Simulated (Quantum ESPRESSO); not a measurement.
# TiC (Pm-3m): what a setting does to the phonons, part 2 of 4

Aim: how the phonons of TiC (Pm-3m) move with one setting, and at what cost.

Quantum ESPRESSO 7.5; DFT LDA, scalar-relativistic, plane waves, GBRV ultrasoft pseudopotentials.

So far. Step 5 (Zone-centre response): The acoustic modes at Γ come out as far as 14.1 cm⁻¹ from zero, where they should vanish, a sizeable error of basis and grid. The relaxed cell has a = 2.658 Å (conventional setting).

The structure was built from a prototype and need not be the compound's stable phase.

## Step 6: Modes with the sum rule

A rigid shift of the crystal must cost nothing, but grids and finite bases break this; the acoustic sum rule is imposed before the matrix is diagonalised again.

Input file dynmat.in:

```
 &input
    fildyn='g.dyn',
    asr='simple',
    fileig='dynmat.eig',
 /
```

Launch:

```
$ dynmat.x -in dynmat.in > dynmat.out
```

The program printed:

```text
[banner, memory and clock lines left out]
Program DYNMAT v.7.5

     Reading Dynamical Matrix from file g.dyn
     ...Force constants read
     ...epsilon and Z* not read (not found on file)
     A direction for q was not specified:TO-LO splitting will be absent

     Polarizability (A^3 units)
     multiply by 1.000000 for Clausius-Mossotti correction
         0.000000    0.000000    0.000000
         0.000000    0.000000    0.000000
         0.000000    0.000000    0.000000

     IR activities are in (D/A)^2/amu units

# mode   [cm-1]    [THz]      IR
    1     -0.00   -0.0000    0.0000
    2     -0.00   -0.0000    0.0000
    3      0.00    0.0000    0.0000
    4    286.13    8.5780    0.0000
    5    286.13    8.5780    0.0000
    6    286.13    8.5780    0.0000
```

It took 0.47 s on 1 thread of Arm Neoverse V2, shared host.

Numbers from this step:

```yaml
highest_optical_zone_centre_mode_no_lo_to_term: 286.1 cm⁻¹
lowest_optical_zone_centre_mode: 286.1 cm⁻¹
```

Unit eigenvectors of the mass-weighted matrix after the sum rule; no LO-TO term. Modes at Γ, with each element's share of the kinetic energy:

```tsv
mode	frequency (cm⁻¹)	symmetry	Ti %	C %
1	0.0	acoustic	80	20
2	0.0	acoustic	80	20
3	0.0	acoustic	80	20
4	286.1	T1u	20	80
5	286.1	T1u	20	80
6	286.1	T1u	20	80
```

Displacements in mode 5 (286.1 cm⁻¹), the largest set to 1:
```
Ti1  0.00  0.00 -0.25
C2   0.00  0.00  1.00
```

The rule moves no optical mode by more than 0.2 cm⁻¹.

## Step 7: Ground state, conv_thr 0.0001 Ry

A loose ground state leaves noise in the wavefunctions that the response inherits.

Input file scf.in:

```
 &control
    calculation='scf',
    prefix='x',
    outdir='./tmp',
    pseudo_dir='./pseudo',
    tprnfor=.true.,
    tstress=.true.,
 /
 &system
    ibrav=1,
    celldm(1)=5.0234474,
    nat=2,
    ntyp=2,
    ecutwfc=45.0,
    ecutrho=270.0,
    occupations='smearing',
    smearing='mv',
    degauss=0.02,
 /
 &electrons
    conv_thr=1.0d-04,
    mixing_beta=0.7,
    electron_maxstep=100,
 /
ATOMIC_SPECIES
 Ti     47.8670  Ti.upf
 C      12.0110  C.upf
ATOMIC_POSITIONS crystal
 Ti     0.000000000   0.000000000   0.000000000
 C      0.500000000   0.500000000   0.500000000
K_POINTS automatic
 12 12 12 0 0 0
```

Launch:

```
$ OMP_NUM_THREADS=1 mpirun -n 4 pw.x -nk 4 -in scf.in > scf.out
```

The program printed:

```text
[banners, grids, parts of the stress and lines that vanish by symmetry left out]
[banner, memory and clock lines left out]
Program PWSCF v.7.5

[...]
kinetic-energy cutoff     =      45.0000  Ry
     charge density cutoff     =     270.0000  Ry
     scf convergence threshold =      1.0E-04
[...]
Exchange-correlation= SLA  PZ   NOGX NOGC
                           (   1   1   0   0   0   0   0)
[...]
48 Sym. Ops., with inversion, found
[...]
number of k points=    84  Marzari-Vanderbilt smearing, width (Ry)=  0.0200
[...]
End of self-consistent calculation
[...]
the Fermi energy is    16.2457 ev
!    total energy              =    -130.73379358 Ry
[...]
convergence has been achieved in  10 iterations
[...]
atom    1 type  1   force =     0.00000000    0.00000000    0.00000000
     atom    2 type  2   force =     0.00000000    0.00000000    0.00000000
     Total force =     0.000000     Total SCF correction =     0.000000
[...]
total   stress  (Ry/bohr**3)                   (kbar)     P=      -80.62
[...]
XML data file, charge density, pseudopotentials, collected wavefunctions
```

Run time: 2.9 s. Hardware: 4 MPI ranks; 11 s of CPU time.

## Step 8: Zone-centre response, conv_thr 0.0001 Ry

It starts from a fresh copy of the ground state of step 7.

Input file ph.in:

```
phonons
 &inputph
    prefix='x',
    outdir='./tmp',
    fildyn='s.dyn',
    tr2_ph=1.0d-18,
    alpha_mix(1)=0.4,
    nmix_ph=8,
 /
0.000000000000 0.000000000000 0.000000000000
```

Launch:

```
$ OMP_NUM_THREADS=1 mpirun -n 4 ph.x -nk 4 -in ph.in > ph.out
```

The program printed:

```text
[banners, grids, parts of the stress and lines that vanish by symmetry left out]
[banner, memory and clock lines left out]
Program PHONON v.7.5

[...]
Exchange-correlation= PZ
                           (   1   1   0   0   0   0   0)
[...]
kinetic-energy cut-off    =      45.0000  Ry
     charge density cut-off    =     270.0000  Ry
     convergence threshold     =      1.0E-18
[...]
Exchange-correlation= PZ
                           (   1   1   0   0   0   0   0)
[...]
q = (   0.0000000   0.0000000   0.0000000 )
     49 Sym.Ops. (with q -> -q+G )
     G cutoff =  172.5869  (   9459 G-vectors)     FFT grid: ( 27, 27, 27)
     G cutoff =  115.0579  (   5185 G-vectors)  smooth grid: ( 24, 24, 24)
     number of k points=    84  Marzari-Vanderbilt smearing, width (Ry)=  0.0200
[...]
Mode symmetry, O_h (m-3m)  point group:
[...]
Representation #   1 modes #   1   2   3
[...]
End of self-consistent calculation
     Convergence has been achieved
     Representation #   2 modes #   4   5   6
[...]
End of self-consistent calculation
     Convergence has been achieved
[...]
q = (    0.000000000   0.000000000   0.000000000 )
[...]
freq (    1) =      -6.874600 [THz] =    -229.311980 [cm-1]
     freq (    2) =      -6.874600 [THz] =    -229.311980 [cm-1]
     freq (    3) =      -6.874600 [THz] =    -229.311980 [cm-1]
     freq (    4) =       9.597560 [THz] =     320.140143 [cm-1]
     freq (    5) =       9.597560 [THz] =     320.140143 [cm-1]
     freq (    6) =       9.597560 [THz] =     320.140143 [cm-1]
[...]
Mode symmetry, O_h (m-3m)  point group:
     freq (   1-   3) =       -229.3  [cm-1]   --> T_1u G_15  G_4- I
     freq (   4-   6) =        320.1  [cm-1]   --> T_1u G_15  G_4- I
```

Elapsed: 28 s, on 4 MPI ranks; 1.9 min of CPU time.

## Step 9: Ground state, conv_thr 1e-06 Ry

scf.in: that of step 7 with these lines changed.

```diff
@@ -20,3 +20,3 @@
  &electrons
-    conv_thr=1.0d-04,
+    conv_thr=1.0d-06,
     mixing_beta=0.7,
```

Launch:

```
$ OMP_NUM_THREADS=1 mpirun -n 4 pw.x -nk 4 -in scf.in > scf.out
```

The program printed:

```text
[banners, grids, parts of the stress and lines that vanish by symmetry left out]
[banner, memory and clock lines left out]
Program PWSCF v.7.5

[...]
kinetic-energy cutoff     =      45.0000  Ry
     charge density cutoff     =     270.0000  Ry
     scf convergence threshold =      1.0E-06
[...]
Exchange-correlation= SLA  PZ   NOGX NOGC
                           (   1   1   0   0   0   0   0)
[...]
48 Sym. Ops., with inversion, found
[...]
number of k points=    84  Marzari-Vanderbilt smearing, width (Ry)=  0.0200
[...]
End of self-consistent calculation
[...]
the Fermi energy is    16.2346 ev
!    total energy              =    -130.73386287 Ry
[...]
convergence has been achieved in  11 iterations
[...]
atom    1 type  1   force =     0.00000000    0.00000000    0.00000000
     atom    2 type  2   force =     0.00000000    0.00000000    0.00000000
     Total force =     0.000000     Total SCF correction =     0.000000
[...]
total   stress  (Ry/bohr**3)                   (kbar)     P=       -5.36
[...]
XML data file, charge density, pseudopotentials, collected wavefunctions
```

Elapsed: 3 s, on 4 MPI ranks.

## Step 10: Zone-centre response, conv_thr 1e-06 Ry

It starts from a fresh copy of the ground state of step 9.

ph.in is that of step 8.

Launch:

```
$ OMP_NUM_THREADS=1 mpirun -n 4 ph.x -nk 4 -in ph.in > ph.out
```

The program printed:

```text
[banners, grids, parts of the stress and lines that vanish by symmetry left out]
[banner, memory and clock lines left out]
Program PHONON v.7.5

[...]
Exchange-correlation= PZ
                           (   1   1   0   0   0   0   0)
[...]
kinetic-energy cut-off    =      45.0000  Ry
     charge density cut-off    =     270.0000  Ry
     convergence threshold     =      1.0E-18
[...]
Exchange-correlation= PZ
                           (   1   1   0   0   0   0   0)
[...]
q = (   0.0000000   0.0000000   0.0000000 )
     49 Sym.Ops. (with q -> -q+G )
     G cutoff =  172.5869  (   9459 G-vectors)     FFT grid: ( 27, 27, 27)
     G cutoff =  115.0579  (   5185 G-vectors)  smooth grid: ( 24, 24, 24)
     number of k points=    84  Marzari-Vanderbilt smearing, width (Ry)=  0.0200
[...]
Mode symmetry, O_h (m-3m)  point group:
[...]
Representation #   1 modes #   1   2   3
[...]
End of self-consistent calculation
     Convergence has been achieved
     Representation #   2 modes #   4   5   6
[...]
End of self-consistent calculation
     Convergence has been achieved
[...]
q = (    0.000000000   0.000000000   0.000000000 )
[...]
freq (    1) =      -1.770345 [THz] =     -59.052341 [cm-1]
     freq (    2) =      -1.770345 [THz] =     -59.052341 [cm-1]
     freq (    3) =      -1.770345 [THz] =     -59.052341 [cm-1]
     freq (    4) =       8.730780 [THz] =     291.227470 [cm-1]
     freq (    5) =       8.730780 [THz] =     291.227470 [cm-1]
     freq (    6) =       8.730780 [THz] =     291.227470 [cm-1]
[...]
Mode symmetry, O_h (m-3m)  point group:
     freq (   1-   3) =        -59.1  [cm-1]   --> T_1u G_15  G_4- I
     freq (   4-   6) =        291.2  [cm-1]   --> T_1u G_15  G_4- I
```

Elapsed: 28 s, on 4 MPI ranks; 1.9 min of CPU time.

## Step 11: Self-consistent run for the response, conv_thr 1e-08 Ry

scf.in: that of step 9 with these lines changed.

```diff
@@ -20,3 +20,3 @@
  &electrons
-    conv_thr=1.0d-06,
+    conv_thr=1.0d-08,
     mixing_beta=0.7,
```

Launch:

```
$ OMP_NUM_THREADS=1 mpirun -n 4 pw.x -nk 4 -in scf.in > scf.out
```

The program printed:

```text
[banners, grids, parts of the stress and lines that vanish by symmetry left out]
[banner, memory and clock lines left out]
Program PWSCF v.7.5

[...]
kinetic-energy cutoff     =      45.0000  Ry
     charge density cutoff     =     270.0000  Ry
     scf convergence threshold =      1.0E-08
[...]
Exchange-correlation= SLA  PZ   NOGX NOGC
                           (   1   1   0   0   0   0   0)
[...]
48 Sym. Ops., with inversion, found
[...]
number of k points=    84  Marzari-Vanderbilt smearing, width (Ry)=  0.0200
[...]
End of self-consistent calculation
[...]
the Fermi energy is    16.2348 ev
!    total energy              =    -130.73386423 Ry
[...]
convergence has been achieved in  15 iterations
[...]
atom    1 type  1   force =     0.00000000    0.00000000    0.00000000
     atom    2 type  2   force =     0.00000000    0.00000000    0.00000000
     Total force =     0.000000     Total SCF correction =     0.000000
[...]
total   stress  (Ry/bohr**3)                   (kbar)     P=        0.42
[...]
XML data file, charge density, pseudopotentials, collected wavefunctions
```

The job ended after 3.8 s (4 MPI ranks; 15 s of CPU time).

## Step 12: Linear response at Γ, conv_thr 1e-08 Ry

It starts from a fresh copy of the ground state of step 11.

ph.in is that of step 10.

Launch:

```
$ OMP_NUM_THREADS=1 mpirun -n 4 ph.x -nk 4 -in ph.in > ph.out
```

The program printed:

```text
[banners, grids, parts of the stress and lines that vanish by symmetry left out]
[banner, memory and clock lines left out]
Program PHONON v.7.5

[...]
Exchange-correlation= PZ
                           (   1   1   0   0   0   0   0)
[...]
kinetic-energy cut-off    =      45.0000  Ry
     charge density cut-off    =     270.0000  Ry
     convergence threshold     =      1.0E-18
[...]
Exchange-correlation= PZ
                           (   1   1   0   0   0   0   0)
[...]
q = (   0.0000000   0.0000000   0.0000000 )
     49 Sym.Ops. (with q -> -q+G )
     G cutoff =  172.5869  (   9459 G-vectors)     FFT grid: ( 27, 27, 27)
     G cutoff =  115.0579  (   5185 G-vectors)  smooth grid: ( 24, 24, 24)
     number of k points=    84  Marzari-Vanderbilt smearing, width (Ry)=  0.0200
[...]
Mode symmetry, O_h (m-3m)  point group:
[...]
Representation #   1 modes #   1   2   3
[...]
End of self-consistent calculation
     Convergence has been achieved
     Representation #   2 modes #   4   5   6
[...]
End of self-consistent calculation
     Convergence has been achieved
[...]
q = (    0.000000000   0.000000000   0.000000000 )
[...]
freq (    1) =      -0.540249 [THz] =     -18.020770 [cm-1]
     freq (    2) =      -0.540249 [THz] =     -18.020770 [cm-1]
     freq (    3) =      -0.540249 [THz] =     -18.020770 [cm-1]
     freq (    4) =       8.581921 [THz] =     286.262060 [cm-1]
     freq (    5) =       8.581921 [THz] =     286.262060 [cm-1]
     freq (    6) =       8.581921 [THz] =     286.262060 [cm-1]
[...]
Mode symmetry, O_h (m-3m)  point group:
     freq (   1-   3) =        -18.0  [cm-1]   --> T_1u G_15  G_4- I
     freq (   4-   6) =        286.3  [cm-1]   --> T_1u G_15  G_4- I
```

It took 28 s on 4 MPI ranks; 1.9 min of CPU time.

## Step 13: Self-consistent run for the response, conv_thr 1e-10 Ry

scf.in: that of step 11 with these lines changed.

```diff
@@ -20,3 +20,3 @@
  &electrons
-    conv_thr=1.0d-08,
+    conv_thr=1.0d-10,
     mixing_beta=0.7,
```

Launch:

```
$ OMP_NUM_THREADS=1 mpirun -n 4 pw.x -nk 4 -in scf.in > scf.out
```

The program printed:

```text
[banners, grids, parts of the stress and lines that vanish by symmetry left out]
[banner, memory and clock lines left out]
Program PWSCF v.7.5

[...]
kinetic-energy cutoff     =      45.0000  Ry
     charge density cutoff     =     270.0000  Ry
     scf convergence threshold =      1.0E-10
[...]
Exchange-correlation= SLA  PZ   NOGX NOGC
                           (   1   1   0   0   0   0   0)
[...]
48 Sym. Ops., with inversion, found
[...]
number of k points=    84  Marzari-Vanderbilt smearing, width (Ry)=  0.0200
[...]
End of self-consistent calculation
[...]
the Fermi energy is    16.2348 ev
!    total energy              =    -130.73386424 Ry
[...]
convergence has been achieved in  18 iterations
[...]
atom    1 type  1   force =     0.00000000    0.00000000    0.00000000
     atom    2 type  2   force =     0.00000000    0.00000000    0.00000000
     Total force =     0.000000     Total SCF correction =     0.000000
[...]
total   stress  (Ry/bohr**3)                   (kbar)     P=        0.69
[...]
XML data file, charge density, pseudopotentials, collected wavefunctions
```

Wall time 4.4 s (4 MPI ranks); 17 s of CPU time.

## Step 14: Zone-centre response, conv_thr 1e-10 Ry

It starts from a fresh copy of the ground state of step 13.

ph.in is that of step 12.

Launch:

```
$ OMP_NUM_THREADS=1 mpirun -n 4 ph.x -nk 4 -in ph.in > ph.out
```

The program printed:

```text
[banners, grids, parts of the stress and lines that vanish by symmetry left out]
[banner, memory and clock lines left out]
Program PHONON v.7.5

[...]
Exchange-correlation= PZ
                           (   1   1   0   0   0   0   0)
[...]
kinetic-energy cut-off    =      45.0000  Ry
     charge density cut-off    =     270.0000  Ry
     convergence threshold     =      1.0E-18
[...]
Exchange-correlation= PZ
                           (   1   1   0   0   0   0   0)
[...]
q = (   0.0000000   0.0000000   0.0000000 )
     49 Sym.Ops. (with q -> -q+G )
     G cutoff =  172.5869  (   9459 G-vectors)     FFT grid: ( 27, 27, 27)
     G cutoff =  115.0579  (   5185 G-vectors)  smooth grid: ( 24, 24, 24)
     number of k points=    84  Marzari-Vanderbilt smearing, width (Ry)=  0.0200
[...]
Mode symmetry, O_h (m-3m)  point group:
[...]
Representation #   1 modes #   1   2   3
[...]
End of self-consistent calculation
     Convergence has been achieved
     Representation #   2 modes #   4   5   6
[...]
End of self-consistent calculation
     Convergence has been achieved
[...]
q = (    0.000000000   0.000000000   0.000000000 )
[...]
freq (    1) =      -0.401324 [THz] =     -13.386731 [cm-1]
     freq (    2) =      -0.401324 [THz] =     -13.386731 [cm-1]
     freq (    3) =      -0.401324 [THz] =     -13.386731 [cm-1]
     freq (    4) =       8.574404 [THz] =     286.011346 [cm-1]
     freq (    5) =       8.574404 [THz] =     286.011346 [cm-1]
     freq (    6) =       8.574404 [THz] =     286.011346 [cm-1]
[...]
Mode symmetry, O_h (m-3m)  point group:
     freq (   1-   3) =        -13.4  [cm-1]   --> T_1u G_15  G_4- I
     freq (   4-   6) =        286.0  [cm-1]   --> T_1u G_15  G_4- I
```

Run time: 28 s. Hardware: 4 MPI ranks.

The highest optical mode lies at 286.0 cm⁻¹, -0.2 from the run before; 17 response iterations.

## Step 15: Ground state, conv_thr 1e-12 Ry

scf.in: that of step 13 with these lines changed.

```diff
@@ -20,3 +20,3 @@
  &electrons
-    conv_thr=1.0d-10,
+    conv_thr=1.0d-12,
     mixing_beta=0.7,
```

Launch:

```
$ OMP_NUM_THREADS=1 mpirun -n 4 pw.x -nk 4 -in scf.in > scf.out
```

The program printed:

```text
[banners, grids, parts of the stress and lines that vanish by symmetry left out]
[banner, memory and clock lines left out]
Program PWSCF v.7.5

[...]
kinetic-energy cutoff     =      45.0000  Ry
     charge density cutoff     =     270.0000  Ry
     scf convergence threshold =      1.0E-12
[...]
Exchange-correlation= SLA  PZ   NOGX NOGC
                           (   1   1   0   0   0   0   0)
[...]
48 Sym. Ops., with inversion, found
[...]
number of k points=    84  Marzari-Vanderbilt smearing, width (Ry)=  0.0200
[...]
End of self-consistent calculation
[...]
the Fermi energy is    16.2348 ev
!    total energy              =    -130.73386424 Ry
[...]
convergence has been achieved in  20 iterations
[...]
atom    1 type  1   force =     0.00000000    0.00000000    0.00000000
     atom    2 type  2   force =     0.00000000    0.00000000    0.00000000
     Total force =     0.000000     Total SCF correction =     0.000000
[...]
total   stress  (Ry/bohr**3)                   (kbar)     P=        0.66
[...]
XML data file, charge density, pseudopotentials, collected wavefunctions
```

Elapsed: 4.8 s, on 4 MPI ranks.

## Step 16: Zone-centre response, conv_thr 1e-12 Ry

It starts from a fresh copy of the ground state of step 15.

ph.in is that of step 14.

Launch:

```
$ OMP_NUM_THREADS=1 mpirun -n 4 ph.x -nk 4 -in ph.in > ph.out
```

The program printed:

```text
[banners, grids, parts of the stress and lines that vanish by symmetry left out]
[banner, memory and clock lines left out]
Program PHONON v.7.5

[...]
Exchange-correlation= PZ
                           (   1   1   0   0   0   0   0)
[...]
kinetic-energy cut-off    =      45.0000  Ry
     charge density cut-off    =     270.0000  Ry
     convergence threshold     =      1.0E-18
[...]
Exchange-correlation= PZ
                           (   1   1   0   0   0   0   0)
[...]
q = (   0.0000000   0.0000000   0.0000000 )
     49 Sym.Ops. (with q -> -q+G )
     G cutoff =  172.5869  (   9459 G-vectors)     FFT grid: ( 27, 27, 27)
     G cutoff =  115.0579  (   5185 G-vectors)  smooth grid: ( 24, 24, 24)
     number of k points=    84  Marzari-Vanderbilt smearing, width (Ry)=  0.0200
[...]
Mode symmetry, O_h (m-3m)  point group:
[...]
Representation #   1 modes #   1   2   3
[...]
End of self-consistent calculation
     Convergence has been achieved
     Representation #   2 modes #   4   5   6
[...]
End of self-consistent calculation
     Convergence has been achieved
[...]
q = (    0.000000000   0.000000000   0.000000000 )
[...]
freq (    1) =      -0.422512 [THz] =     -14.093497 [cm-1]
     freq (    2) =      -0.422512 [THz] =     -14.093497 [cm-1]
     freq (    3) =      -0.422512 [THz] =     -14.093497 [cm-1]
     freq (    4) =       8.574790 [THz] =     286.024192 [cm-1]
     freq (    5) =       8.574790 [THz] =     286.024192 [cm-1]
     freq (    6) =       8.574790 [THz] =     286.024192 [cm-1]
[...]
Mode symmetry, O_h (m-3m)  point group:
     freq (   1-   3) =        -14.1  [cm-1]   --> T_1u G_15  G_4- I
     freq (   4-   6) =        286.0  [cm-1]   --> T_1u G_15  G_4- I
```

Elapsed: 29 s, on 4 MPI ranks.

The highest optical mode lies at 286.0 cm⁻¹, +0.0 from the run before; 17 response iterations.

## Step 17: The series together: conv_thr

No sum rule. Series, by row:

```tsv
conv_thr (Ry)	mode 1 (cm⁻¹)	mode 2 (cm⁻¹)	mode 3 (cm⁻¹)	mode 4 (cm⁻¹)	mode 5 (cm⁻¹)	mode 6 (cm⁻¹)	pressure (GPa)	CPU time (s)
1.00e-4	-229.3	-229.3	-229.3	320.1	320.1	320.1	-8.06	123.7
1.00e-6	-59.05	-59.05	-59.05	291.2	291.2	291.2	-0.54	124.8
1.00e-8	-18.02	-18.02	-18.02	286.3	286.3	286.3	0.04	127.7
1.00e-10	-13.39	-13.39	-13.39	286	286	286	0.07	130.5
1.00e-12	-14.09	-14.09	-14.09	286	286	286	0.07	132.8
```

Shifts of the modes along the series. Table of frequency less that of the tightest run, optical mode 1 by log10 conv_thr:

```tsv
log10 conv_thr	frequency less that of the tightest run, optical mode 1 (cm⁻¹)
-12.00	0
-10.00	-0.01
-8.00	0.24
-6.00	5.21
-4.00	34.1
```

The optical modes lie up to 34.1 cm⁻¹ from the reference run of the series, and 0.01 cm⁻¹ in the run next to it. These are the frequencies of ph.x before the sum rule.

(Continued in part 3 of 4.)

[Host names and launcher messages were left out of these logs when they were recorded.]

[Logs are printed without paths, hosts, clocks, repeated set-up lines and the standing remarks that a program may print on its own settings, such as how far it seeks lower states.]

[Hosts, paths, dates, database ids (printed as entryN), source tags and the programs' standing remarks are cut or masked in the printed files.]
